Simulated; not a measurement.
## Pd(110) / 4.25 Å vacuum / Pd(110): current against voltage

Wanted: I(V), the biased transmission and the potential profile of Pd(110) / 4.25 Å vacuum / Pd(110).

Main program and level: unnamed code; plane-wave DFT, PBE, PAW files; density and current solved under bias between two reservoirs (Landauer), atoms on ideal sites; PAW set soft_1, in the first sound run; inputs show where later runs differ.

## 1. Set-up

The cell holds 34 atoms: 34 Pd. Cell: a = 2.751 Å, b = 3.890 Å, c = 62.258 Å, α = 90.0°, β = 90.0°, γ = 90.0°. It derives from Pd. Regions: left lead, 17 atoms (17 Pd); right lead, 17 atoms (17 Pd). Vacuum lies along c.

## 2. Under bias

The density is solved on a 7×5 mesh with one point along the slab's normal, since vacuum closes the cell; the transmission takes a finer 16×12 mesh, because tunnelling weighs small parts of the zone. The current is taken at 300 K, and the energy step of 0.036 eV resolves that Fermi function; the density is filled with the wider smearing of 0.1 eV, which the coarser mesh needs. The outer part of each lead acts as a reservoir.

input.yaml reads:

```yaml
crystal:
  lattice:
    - [2.7505039575, 0.0, 0.0]
    - [0.0, 3.8898, 0.0]
    - [0.0, 0.0, 62.2580633194]
  atoms:
    - { symbol: Pd, position: [0.0, 0.0, 0.1124352353] }
    - { symbol: Pd, position: [0.5, 0.5, 0.1345247753] }
    - { symbol: Pd, position: [0.0, 0.0, 0.1566143153] }
    - { symbol: Pd, position: [0.5, 0.5, 0.1787038553] }
    - { symbol: Pd, position: [0.0, 0.0, 0.2007933952] }
    - { symbol: Pd, position: [0.5, 0.5, 0.2228829352] }
    - { symbol: Pd, position: [0.0, 0.0, 0.2449724752] }
    - { symbol: Pd, position: [0.5, 0.5, 0.2670620152] }
    - { symbol: Pd, position: [0.0, 0.0, 0.2891515552] }
    - { symbol: Pd, position: [0.5, 0.5, 0.3112410951] }
    - { symbol: Pd, position: [0.0, 0.0, 0.3333306351] }
    - { symbol: Pd, position: [0.5, 0.5, 0.3554201751] }
    - { symbol: Pd, position: [0.0, 0.0, 0.3775097151] }
    - { symbol: Pd, position: [0.5, 0.5, 0.3995992551] }
    - { symbol: Pd, position: [0.0, 0.0, 0.421688795] }
    - { symbol: Pd, position: [0.5, 0.5, 0.443778335] }
    - { symbol: Pd, position: [0.0, 0.0, 0.465867875] }
    - { symbol: Pd, position: [0.0, 0.0, 0.534132125] }
    - { symbol: Pd, position: [0.5, 0.5, 0.556221665] }
    - { symbol: Pd, position: [0.0, 0.0, 0.578311205] }
    - { symbol: Pd, position: [0.5, 0.5, 0.6004007449] }
    - { symbol: Pd, position: [0.0, 0.0, 0.6224902849] }
    - { symbol: Pd, position: [0.5, 0.5, 0.6445798249] }
    - { symbol: Pd, position: [0.0, 0.0, 0.6666693649] }
    - { symbol: Pd, position: [0.5, 0.5, 0.6887589049] }
    - { symbol: Pd, position: [0.0, 0.0, 0.7108484448] }
    - { symbol: Pd, position: [0.5, 0.5, 0.7329379848] }
    - { symbol: Pd, position: [0.0, 0.0, 0.7550275248] }
    - { symbol: Pd, position: [0.5, 0.5, 0.7771170648] }
    - { symbol: Pd, position: [0.0, 0.0, 0.7992066048] }
    - { symbol: Pd, position: [0.5, 0.5, 0.8212961447] }
    - { symbol: Pd, position: [0.0, 0.0, 0.8433856847] }
    - { symbol: Pd, position: [0.5, 0.5, 0.8654752247] }
    - { symbol: Pd, position: [0.0, 0.0, 0.8875647647] }
kpoints:
  mp_grid: { grid: [7, 5, 1] }
hamiltonian:
  xc: pbe
  pseudopotentials: { kind: paw, paw: { folder: soft_1 } }
scf:
  occupations: { method: fermi_dirac, width: 0.1 }
  max_iter: 80
output:
  current_voltage:
    leads: [[7, 9], [24, 26]]
    bias: [0.3, 0.6, 1.0, 1.5, 2.0]
    kmesh: [16, 12]
    de: 0.036
    electrode_ends: [16, 17]
  write_potential: true
  write_density: true
  volumetric_format: npy
  elf: true
```

The run is started by

```
$ dft run input.yaml --threads 4 --pin off --max-ram 15360MiB --backend cpu --events-out ev --progress --plain --runs-dir out
```

Numbers of over 12 decimals in the logs are rounded to 6 here.

Log:

```text
Engine: dft, aarch64-unknown-linux-gnu
Pseudopotentials: kind: paw
Pseudopotential: Pd, paw, valence charge 18, recommended cutoff 420 eV (normal), soft_1/Pd.paw
Functional definition: PBE
  parameter kappa = 0.804
  parameter beta = 0.066725
  exchange = pbe_x(kappa = kappa, mu = beta*pi^2/3)
  correlation = pbe_c(beta = beta)
Crystal: 34 atoms, lattice volume = 666.093 Å³
Basis set: ecut = 420 eV, 13065 PW (Γ)
Bands: 368, of which v1, the nominal top of the filled ones, is band 306 counted from 1 (305 counted from 0)
Symmetry: 8 space group operations
Space group: Pmmm (ITA 47), of the structure as read, at distance tolerance 8.7e-5 Å
k-points: 12 of 35
Non-local potential: Pd, projectors of the file, l = 0: 2, l = 1: 2, l = 2: 2, l = 3: 1
PAW form: soft (Blöchl's): semilocal exchange-correlation on the pseudo side does not see the compensation charge
PAW one-centre angular grid: Pd, 590 points (default); XC on 64 Gauss nodes
Initial density: superposition of atomic densities (neutral atoms: chi_scale 0, normalization atom)
Initial wavefunctions: pseudopotential atomic-orbital guess
Functional: x = pbe(κ = 0.804, μ = 0.219515), c = pbe(β = 0.066725)
SCF iter   1: F=—  HF=-237106.974309 eV  |F-HF|=—  |Δ(HF+E_count)|=         —  Δρ=1.36e-1  dr2=2.04e2  ethr=3.10e-3  ⟨swp⟩=5.6  Hψ=16989  notcnv=0  defer=247
preconditioner: auto → LDOS  [metal: Δε(μ)=0.022 eV  Ē_g=7.556 eV  σ=0.100 eV  W_gap=0.05  n_scr=196 (ndim 8)  ℏωp=26.5 eV  f_vac=0.232  D(μ)=68.93/eV (n_scr^D=902)  β→1.0]
SCF iter   2: F=—  HF=-237129.752730 eV  |F-HF|=—  |Δ(HF+E_count)|=    2.28e1  Δρ=1.81e-1  dr2=1.99e2  ethr=3.10e-3  ⟨swp⟩=3.4  Hψ=11490  notcnv=0  defer=389
SCF iter   3: F=—  HF=-237076.798878 eV  |F-HF|=—  |Δ(HF+E_count)|=    5.30e1  Δρ=3.09e-2  dr2=7.18e0  ethr=3.10e-3  ⟨swp⟩=2.2  Hψ=9022  notcnv=0  defer=491
SCF iter   4: F=—  HF=-237075.590789 eV  |F-HF|=—  |Δ(HF+E_count)|=    1.21e0  Δρ=5.73e-3  dr2=6.55e-1  ethr=1.17e-3  ⟨swp⟩=2.8  Hψ=7190  notcnv=0  defer=452
SCF iter   5: F=—  HF=-237075.509753 eV  |F-HF|=—  |Δ(HF+E_count)|=   8.10e-2  Δρ=2.08e-3  dr2=1.04e-1  ethr=1.07e-4  ⟨swp⟩=2.3  Hψ=6359  notcnv=0  defer=444
SCF iter   6: F=—  HF=-237075.513426 eV  |F-HF|=—  |Δ(HF+E_count)|=   3.67e-3  Δρ=1.21e-3  dr2=4.25e-2  ethr=1.69e-5  ⟨swp⟩=2.0  Hψ=5686  notcnv=0  defer=444
SCF iter   7: F=—  HF=-237075.510501 eV  |F-HF|=—  |Δ(HF+E_count)|=   2.93e-3  Δρ=5.92e-4  dr2=1.19e-2  ethr=6.94e-6  ⟨swp⟩=1.9  Hψ=4961  notcnv=0  defer=444
SCF iter   8: F=—  HF=-237075.510400 eV  |F-HF|=—  |Δ(HF+E_count)|=   1.01e-4  Δρ=3.36e-4  dr2=2.14e-3  ethr=1.94e-6  ⟨swp⟩=1.6  Hψ=4460  notcnv=0  defer=444
SCF iter   9: F=—  HF=-237075.510421 eV  |F-HF|=—  |Δ(HF+E_count)|=   2.14e-5  Δρ=1.26e-4  dr2=4.17e-4  ethr=3.50e-7  ⟨swp⟩=2.0  Hψ=5555  notcnv=0  defer=444
SCF iter  10: F=—  HF=-237075.510404 eV  |F-HF|=—  |Δ(HF+E_count)|=   1.69e-5  Δρ=5.26e-5  dr2=6.92e-5  ethr=6.82e-8  ⟨swp⟩=1.6  Hψ=4578  notcnv=0  defer=444
SCF iter  11: F=—  HF=-237075.509967 eV  |F-HF|=—  |Δ(HF+E_count)|=   4.38e-4  Δρ=2.74e-5  dr2=1.37e-5  ethr=1.13e-8  ⟨swp⟩=1.8  Hψ=5373  notcnv=0  defer=444
SCF iter  12: F=—  HF=-237075.509966 eV  |F-HF|=—  |Δ(HF+E_count)|=   3.41e-7  Δρ=1.18e-5  dr2=2.87e-6  ethr=2.24e-9  ⟨swp⟩=1.8  Hψ=5099  notcnv=0  defer=444
SCF iter  13: F=—  HF=-237075.509966 eV  |F-HF|=—  |Δ(HF+E_count)|=   1.01e-7  Δρ=5.89e-6  dr2=5.54e-7  ethr=4.69e-10  ⟨swp⟩=1.7  Hψ=4809  notcnv=0  defer=444
SCF iter  14: F=—  HF=-237075.509966 eV  |F-HF|=—  |Δ(HF+E_count)|=   4.34e-9  Δρ=2.88e-6  dr2=1.23e-7  ethr=9.05e-11  ⟨swp⟩=2.1  Hψ=5962  notcnv=0  defer=444
SCF iter  15: F=-237075.509966 eV  HF=-237075.509966 eV  |F-HF|=4.50e-8  |Δ(HF+E_count)|=   1.25e-8  Δρ=1.17e-6  dr2=4.84e-8  ethr=1.63e-11  ⟨swp⟩=12.2  Hψ=17683  notcnv=0
SCF 1 converged in 15 iterations: F = -237075.509966 eV  dr2 = 4.84e-8
  greatest PAW one-centre occupation: 0.999 electrons in one spin orbital (limit 2), on the Pd atom at site 33 (counted from 0), in its partial waves of l = 0
bias +0 V, iteration  1: dr2 4.83e-1 eV, mean Fermi level 13.6082 eV
bias +0 V, iteration  2: dr2 1.63e-2 eV, mean Fermi level 13.6070 eV
bias +0 V, iteration  3: dr2 1.09e-2 eV, mean Fermi level 13.6097 eV
bias +0 V, iteration  4: dr2 1.55e-3 eV, mean Fermi level 13.6087 eV
bias +0 V, iteration  5: dr2 4.98e-4 eV, mean Fermi level 13.6092 eV
bias +0 V, iteration  6: dr2 5.56e-5 eV, mean Fermi level 13.6092 eV
bias +0 V, iteration  7: dr2 9.72e-6 eV, mean Fermi level 13.6092 eV
bias +0 V, iteration  8: dr2 4.23e-6 eV, mean Fermi level 13.6091 eV
bias +0 V, iteration  9: dr2 4.07e-7 eV, mean Fermi level 13.6092 eV
bias +0 V, iteration 10: dr2 6.29e-8 eV, mean Fermi level 13.6092 eV
bias +0.3 V, iteration  1: dr2 1.27e3 eV, mean Fermi level 13.6354 eV
bias +0.3 V, iteration  2: dr2 2.29e2 eV, mean Fermi level 13.6100 eV
bias +0.3 V, iteration  3: dr2 9.84e-1 eV, mean Fermi level 13.6121 eV
bias +0.3 V, iteration  4: dr2 1.79e-1 eV, mean Fermi level 13.6095 eV
bias +0.3 V, iteration  5: dr2 5.42e-3 eV, mean Fermi level 13.6096 eV
bias +0.3 V, iteration  6: dr2 1.25e-3 eV, mean Fermi level 13.6093 eV
bias +0.3 V, iteration  7: dr2 1.93e-4 eV, mean Fermi level 13.6095 eV
bias +0.3 V, iteration  8: dr2 9.35e-6 eV, mean Fermi level 13.6094 eV
bias +0.3 V, iteration  9: dr2 3.67e-5 eV, mean Fermi level 13.6094 eV
bias +0.3 V, iteration 10: dr2 1.88e-6 eV, mean Fermi level 13.6094 eV
bias +0.3 V, iteration 11: dr2 3.51e-7 eV, mean Fermi level 13.6094 eV
bias +0.3 V, iteration 12: dr2 1.12e-7 eV, mean Fermi level 13.6094 eV
bias +0.3 V, iteration 13: dr2 8.09e-9 eV, mean Fermi level 13.6094 eV
bias +0.6 V, iteration  1: dr2 2.66e-1 eV, mean Fermi level 13.6106 eV
bias +0.6 V, iteration  2: dr2 9.80e-1 eV, mean Fermi level 13.6084 eV
bias +0.6 V, iteration  3: dr2 5.15e-2 eV, mean Fermi level 13.6097 eV
bias +0.6 V, iteration  4: dr2 6.30e-3 eV, mean Fermi level 13.6098 eV
bias +0.6 V, iteration  5: dr2 1.93e-3 eV, mean Fermi level 13.6098 eV
bias +0.6 V, iteration  6: dr2 3.01e-4 eV, mean Fermi level 13.6099 eV
bias +0.6 V, iteration  7: dr2 2.23e-4 eV, mean Fermi level 13.6100 eV
bias +0.6 V, iteration  8: dr2 8.26e-5 eV, mean Fermi level 13.6099 eV
bias +0.6 V, iteration  9: dr2 6.65e-5 eV, mean Fermi level 13.6099 eV
bias +0.6 V, iteration 10: dr2 1.11e-5 eV, mean Fermi level 13.6099 eV
bias +0.6 V, iteration 11: dr2 2.82e-6 eV, mean Fermi level 13.6099 eV
bias +0.6 V, iteration 12: dr2 3.22e-7 eV, mean Fermi level 13.6099 eV
bias +0.6 V, iteration 13: dr2 4.47e-8 eV, mean Fermi level 13.6099 eV
bias +1 V, iteration  1: dr2 9.44e-2 eV, mean Fermi level 13.6120 eV
bias +1 V, iteration  2: dr2 6.17e-1 eV, mean Fermi level 13.6096 eV
bias +1 V, iteration  3: dr2 5.19e-2 eV, mean Fermi level 13.6108 eV
bias +1 V, iteration  4: dr2 4.71e-3 eV, mean Fermi level 13.6106 eV
[...]
bias +2 V, iteration 10: dr2 6.89e-4 eV, mean Fermi level 13.6139 eV
bias +2 V, iteration 11: dr2 2.24e-4 eV, mean Fermi level 13.6138 eV
bias +2 V, iteration 12: dr2 9.80e-5 eV, mean Fermi level 13.6138 eV
bias +2 V, iteration 13: dr2 5.72e-5 eV, mean Fermi level 13.6138 eV
bias +2 V, iteration 14: dr2 1.48e-5 eV, mean Fermi level 13.6138 eV
bias +2 V, iteration 15: dr2 7.69e-6 eV, mean Fermi level 13.6139 eV
bias +2 V, iteration 16: dr2 3.33e-6 eV, mean Fermi level 13.6139 eV
bias +2 V, iteration 17: dr2 2.02e-6 eV, mean Fermi level 13.6139 eV
bias +2 V, iteration 18: dr2 8.62e-7 eV, mean Fermi level 13.6139 eV
bias +2 V, iteration 19: dr2 4.01e-7 eV, mean Fermi level 13.6139 eV
bias +2 V, iteration 20: dr2 1.44e-7 eV, mean Fermi level 13.6139 eV
bias +2 V, iteration 21: dr2 5.95e-8 eV, mean Fermi level 13.6139 eV
transmission: 222 of 2205 steps passed
transmission: 444 of 2205 steps passed
[...]
transmission: 2394 of 2394 steps passed
WARN: The output density's exchange-correlation potential varies sharply where the density is thin. Do not read a vacuum level from v_tot or v_xc, or from such a field of the output density. On a cell that repeats whose density bears no net charge and no dipole along the vacuum's axis use v_es (v_loc + v_h of the components); under efield.dipole_correction with no amplitude use v_es + v_field, which holds any externa [...]
SCF converged after 15 iterations
Free energy (F): -237075.509966 eV
Harris-Foulkes:  -237075.509966 eV  (|F-HF|=4.50e-8)
Internal energy: -237073.292234 eV  (E = F + TS)
E sigma→0 (E₀):  -237074.401100 eV
Entropy (-TS):   -2.217732 eV (-65.227 meV/atom)
Fermi energy:    13.603871 eV
--- Per-component energies (eV) ---
  E_band       = -8400.626590
  E_kinetic    = 15258.707539
  E_local      = -1178833.894602  (includes V_loc(G=0)·N_el)
  E_nonlocal   = 12606.719155
  E_hartree    = 581515.243316
  E_xc         = -4707.469579
  E_vxc        = -5952.880949  (∫ρ·V_xc dr)
  E_paw        = -129571.873390  (= ΣΔE_a)
  E_vpaw       = -14509.679436  (= ΣTr[D̂ρ^β])
  E_aug_tail   = 0.008198  (compensation charges beyond the density's cutoff)
  E_ewald      = 466659.267129
  E_smearing   = -2.217732  (= −TS)
  E_closure    = -0.000000  (closes the sum)
  Σ components = -237075.509966   (vs F -237075.509966, Δ=0.00e0)
--- Band table (eV; the first three rows and the last of 12) ---
  k-point 0: bands = [... 302 lower, 13.4151, 13.4171, 13.4340, 13.4342, 13.4992, 13.4999, 13.5042, 13.6123, ... 58 higher]
  k-point 1: bands = [... 302 lower, 13.3759, 13.3777, 13.3790, 13.3793, 13.4169, 13.5294, 13.5296, 13.5525, ... 58 higher]
  k-point 2: bands = [... 302 lower, 13.3224, 13.3242, 13.3279, 13.3280, 13.4297, 13.4313, 13.4448, 13.4452, ... 58 higher]
  k-point 11: bands = [... 302 lower, 13.7003, 13.7004, 13.7106, 13.7237, 14.0698, 14.0839, 14.7581, 14.7818, ... 58 higher]
--- Current–voltage curve ---
  leads      : [7, 9] from 7.00 to 29.00 and [24, 26] from 33.25 to 55.26 Å, reservoirs outside 21.00 and 41.26
  electrodes : end at 29.00 and 33.25 Å
  density    : 423 bands, filled at a thermal energy of 1.000e-1 eV; current at 300 K
  bias (V)   current (A)   every other point   every other energy   edges, levels   drop (V)   electrons moved   misfit (meV)   iterations
        +0      0.0000e0            0.0000e0             0.0000e0        0.0000e0     +0.000            0.00e0           55.6   10
      +0.3     5.0905e-6           4.9094e-6            5.1570e-6       2.7654e-7     +0.286           6.76e-3           56.3   13
      +0.6     9.6928e-6           9.3660e-6            9.6675e-6       2.1752e-7     +0.578           1.39e-2           56.6   13
        +1     1.5789e-5           1.5530e-5            1.5810e-5       2.8552e-7     +0.963           2.33e-2           57.1   18
      +1.5     2.2665e-5           2.2334e-5            2.2690e-5       5.0987e-7     +1.445           3.51e-2           57.5   16
        +2     2.9259e-5           2.8792e-5            2.9232e-5       3.5909e-7     +1.924           4.66e-2           57.6   21
  At 0 V the conductance is 2.3750e-5 S, 2.2199e14 S/m².
```

It took 1.8 h on 4 threads of Arm Neoverse V1, shared host; peak memory 8.5 GiB.

Reading the cycles: dr2 is the Hartree energy of the density residual (eV), the measure of convergence; HF is the Harris–Foulkes estimate of the energy, which meets the free energy F at convergence.

Numbers from this step:

```yaml
free_energy: -237075.5100 eV
energy_at_zero_smearing: -237074.4011 eV
fermi_energy: 13.60 eV
conductance_at_0_v: 2.22e14 S/m²
conductance_at_0_v_per_cell: 0.3065 G₀
current_at_0p3_v: 5.09e-6 A
voltage_drop_at_0p3_v: 0.2862 V
current_at_0p6_v: 9.69e-6 A
voltage_drop_at_0p6_v: 0.5778 V
current_at_1_v: 1.58e-5 A
voltage_drop_at_1_v: 0.9633 V
current_at_1p5_v: 2.27e-5 A
voltage_drop_at_1p5_v: 1.445 V
current_at_2_v: 2.93e-5 A
voltage_drop_at_2_v: 1.924 V
cell_area: 10.70 Å²
```

Cell area 10.699 Å². Current through one cell, I against bias:

| bias (V) | current through one cell, I (μA) |
| --- | --- |
| 0.000 | 0 |
| 0.300 | 5.09 |
| 0.600 | 9.69 |
| 1.000 | 15.8 |
| 1.500 | 22.7 |
| 2.000 | 29.3 |

Curves for up to five of the biases; the window between the two Fermi levels is ±V/2. Transmission per spin, zone mean against energy, zero at the mean Fermi level; read off at these points:

```csv
energy (eV),0 V,0.3 V,0.6 V,1.5 V,2 V
-1.26,-,-,-,-,0.0859
-1.15,-,-,-,-,0.0795
-1.04,-,-,-,0.107,0.0762
-0.97,-,-,-,0.166,0.0748
-0.86,-,-,-,0.197,0.0634
-0.76,-,-,-,0.169,0.103
-0.65,-,-,-,0.108,0.137
-0.54,-,-,0.252,0.0963,0.132
-0.47,-,-,0.249,0.119,0.109
-0.36,-,0.329,0.248,0.143,0.115
-0.25,0.393,0.306,0.224,0.167,0.137
-0.14,0.418,0.239,0.213,0.186,0.163
-0.04,0.355,0.228,0.203,0.196,0.195
0.00,0.278,0.232,0.203,0.215,0.198
0.04,0.295,0.211,0.208,0.214,0.207
0.14,0.237,0.173,0.222,0.229,0.215
0.25,0.185,0.175,0.199,0.237,0.244
0.36,-,0.184,0.178,0.250,0.249
0.47,-,-,0.192,0.264,0.265
0.54,-,-,0.199,0.270,0.273
0.65,-,-,-,0.253,0.282
0.76,-,-,-,0.208,0.297
0.86,-,-,-,0.217,0.272
0.97,-,-,-,0.229,0.228
1.04,-,-,-,0.239,0.225
1.15,-,-,-,-,0.235
1.26,-,-,-,-,0.251
```

Table of open channels of the leads at 0 V, zone mean by energy, zero at the Fermi level:

```
energy (eV)  channels left  channels right
     -0.288           3.25            3.25
     -0.252           3.34            3.34
     -0.216           3.30            3.30
     -0.180           3.17            3.17
     -0.144           3.28            3.28
     -0.108           2.99            2.99
     -0.072           2.77            2.77
     -0.036           2.58            2.58
      0.000           2.17            2.17
      0.036           1.97            1.97
      0.072           1.72            1.72
      0.108           1.66            1.66
      0.144           1.58            1.58
      0.180           1.55            1.55
      0.216           1.23            1.23
      0.252           1.22            1.22
      0.288          0.943           0.943
```

Table of Hartree potential energy less that at 0 V, planar mean by z:

```
z (Å)  0.3 V (eV)  0.6 V (eV)  1 V (eV)  1.5 V (eV)  2 V (eV)
    0     0.00126     0.00245   0.00714      0.0123    0.0173
    5       0.131       0.263     0.440       0.663     0.886
   10       0.150       0.300     0.500       0.752      1.00
   15       0.147       0.295     0.492       0.739     0.987
   20       0.142       0.286     0.476       0.715     0.954
   25       0.142       0.287     0.477       0.713     0.948
   30       0.108       0.219     0.365       0.543     0.712
   35      -0.140      -0.285    -0.479      -0.720    -0.959
   40      -0.144      -0.290    -0.485      -0.728    -0.969
   45      -0.145      -0.291    -0.485      -0.727    -0.967
   50      -0.148      -0.296    -0.493      -0.739    -0.984
   55      -0.150      -0.299    -0.498      -0.746    -0.994
   60     -0.0588      -0.117    -0.191      -0.286    -0.382
```

ELF in the ca plane at fractional y = 0.000, with atoms of Pd within 0.2 Å of it. It is the smooth field of the valence electrons, not physical close to the nuclei.

Ten even steps from '0' (0.00) to '9' (0.46), each cell a mean:
```
57954597688447966964597588447966973210000000
89743489996435999854479897435889963210000000
66433346654334566533346664333566643110000000
44333334443333444333334443333344432110000000
54433344543333455433334543333445443110000000
88643468885334788743468885334788853210000000
78954598797447978954488798446977973210000000
46864696478447855864596478547854883210000000
```
Columns run along c (16.0 Å, from fractional 0.71 to 0.97 of the cell), rows up along a (2.8 Å). Atoms in or near the plane, at fractional coordinates: Pd at (0.76, 0.00), Pd at (0.80, 0.00), Pd at (0.84, 0.00), Pd at (0.89, 0.00).

Valence density in the ca plane at fractional y = 0.000, with atoms of Pd within 0.2 Å of it. It is the smooth field of the valence electrons, not physical close to the nuclei.

Ten even steps from '0' (0 e/Å³) to '9' (16 e/Å³), each cell a mean:
```
86200026841000377200016851000377300000000000
32000002310000132100002320000122100000000000
00000000000000000000000000000000000000000000
00000000000000000000000000000000000000000000
00000000000000000000000000000000000000000000
11000001100000011000001110000011000000000000
64100014530000255200014631000255200000000000
97200028951001498300027961000489400000000000
```
Columns run along c (16.0 Å, from fractional 0.71 to 0.97 of the cell), rows up along a (2.8 Å). Atoms in or near the plane, at fractional coordinates: Pd at (0.76, 0.00), Pd at (0.80, 0.00), Pd at (0.84, 0.00), Pd at (0.89, 0.00).

Electrostatic potential energy in the ca plane at fractional y = 0.000, with atoms of Pd within 0.2 Å of it. With pseudopotentials it is smooth inside the atoms' cores, unlike the true potential.

Ten even steps from '0' (-59 eV) to '9' (18 eV), each cell a mean:
```
01489841026997301489851025897411379999999999
34799974358998544689974357998644689999999999
78999998789999877899998789999877899999999999
99999999999999999999999999999999999999999999
88999998899999988999999899999988999999999999
56899986568998755799986568999755799999999999
12589852237997422589963136998422489999999999
00489840015996200379851015897300379999999999
```
Columns run along c (16.0 Å, from fractional 0.71 to 0.97 of the cell; values clipped at the 3rd and 97th percentile), rows up along a (2.8 Å). Atoms in or near the plane, at fractional coordinates: Pd at (0.76, 0.00), Pd at (0.80, 0.00), Pd at (0.84, 0.00), Pd at (0.89, 0.00).

The biased cycles converged, and the potential of a lead differs from one period to the next by at most 58 meV, more than the few hundredths of an eV wanted.

By hand: at 2 V the transmission averages 0.189 per spin between −V/2 and V/2, so I ≈ G0 T V = 7.748×10⁻⁵ S × 0.189 × 2 V = 2.9e-5 A, against 2.9e-5 A from the program's sum.

## 3. Slope of the curve

This step: plane-wave DFT, PBE, PAW files; density and current solved under bias between two reservoirs (Landauer), differences of the sweep; PAW set soft_1.

dI/dV by differences against bias:

```csv
bias (V),dI/dV by differences (G0 a cell)
0.150,0.219
0.450,0.198
0.800,0.197
1.250,0.177
1.750,0.170
```

(Continued in part 2 of 2.)

[Logs are printed without paths, hosts, clocks, repeated set-up lines and the standing remarks that a program may print on its own settings, such as how far it seeks lower states.]

[Hosts, paths, dates, database ids (printed as entryN), source tags and the programs' standing remarks are cut or masked in the printed files.]
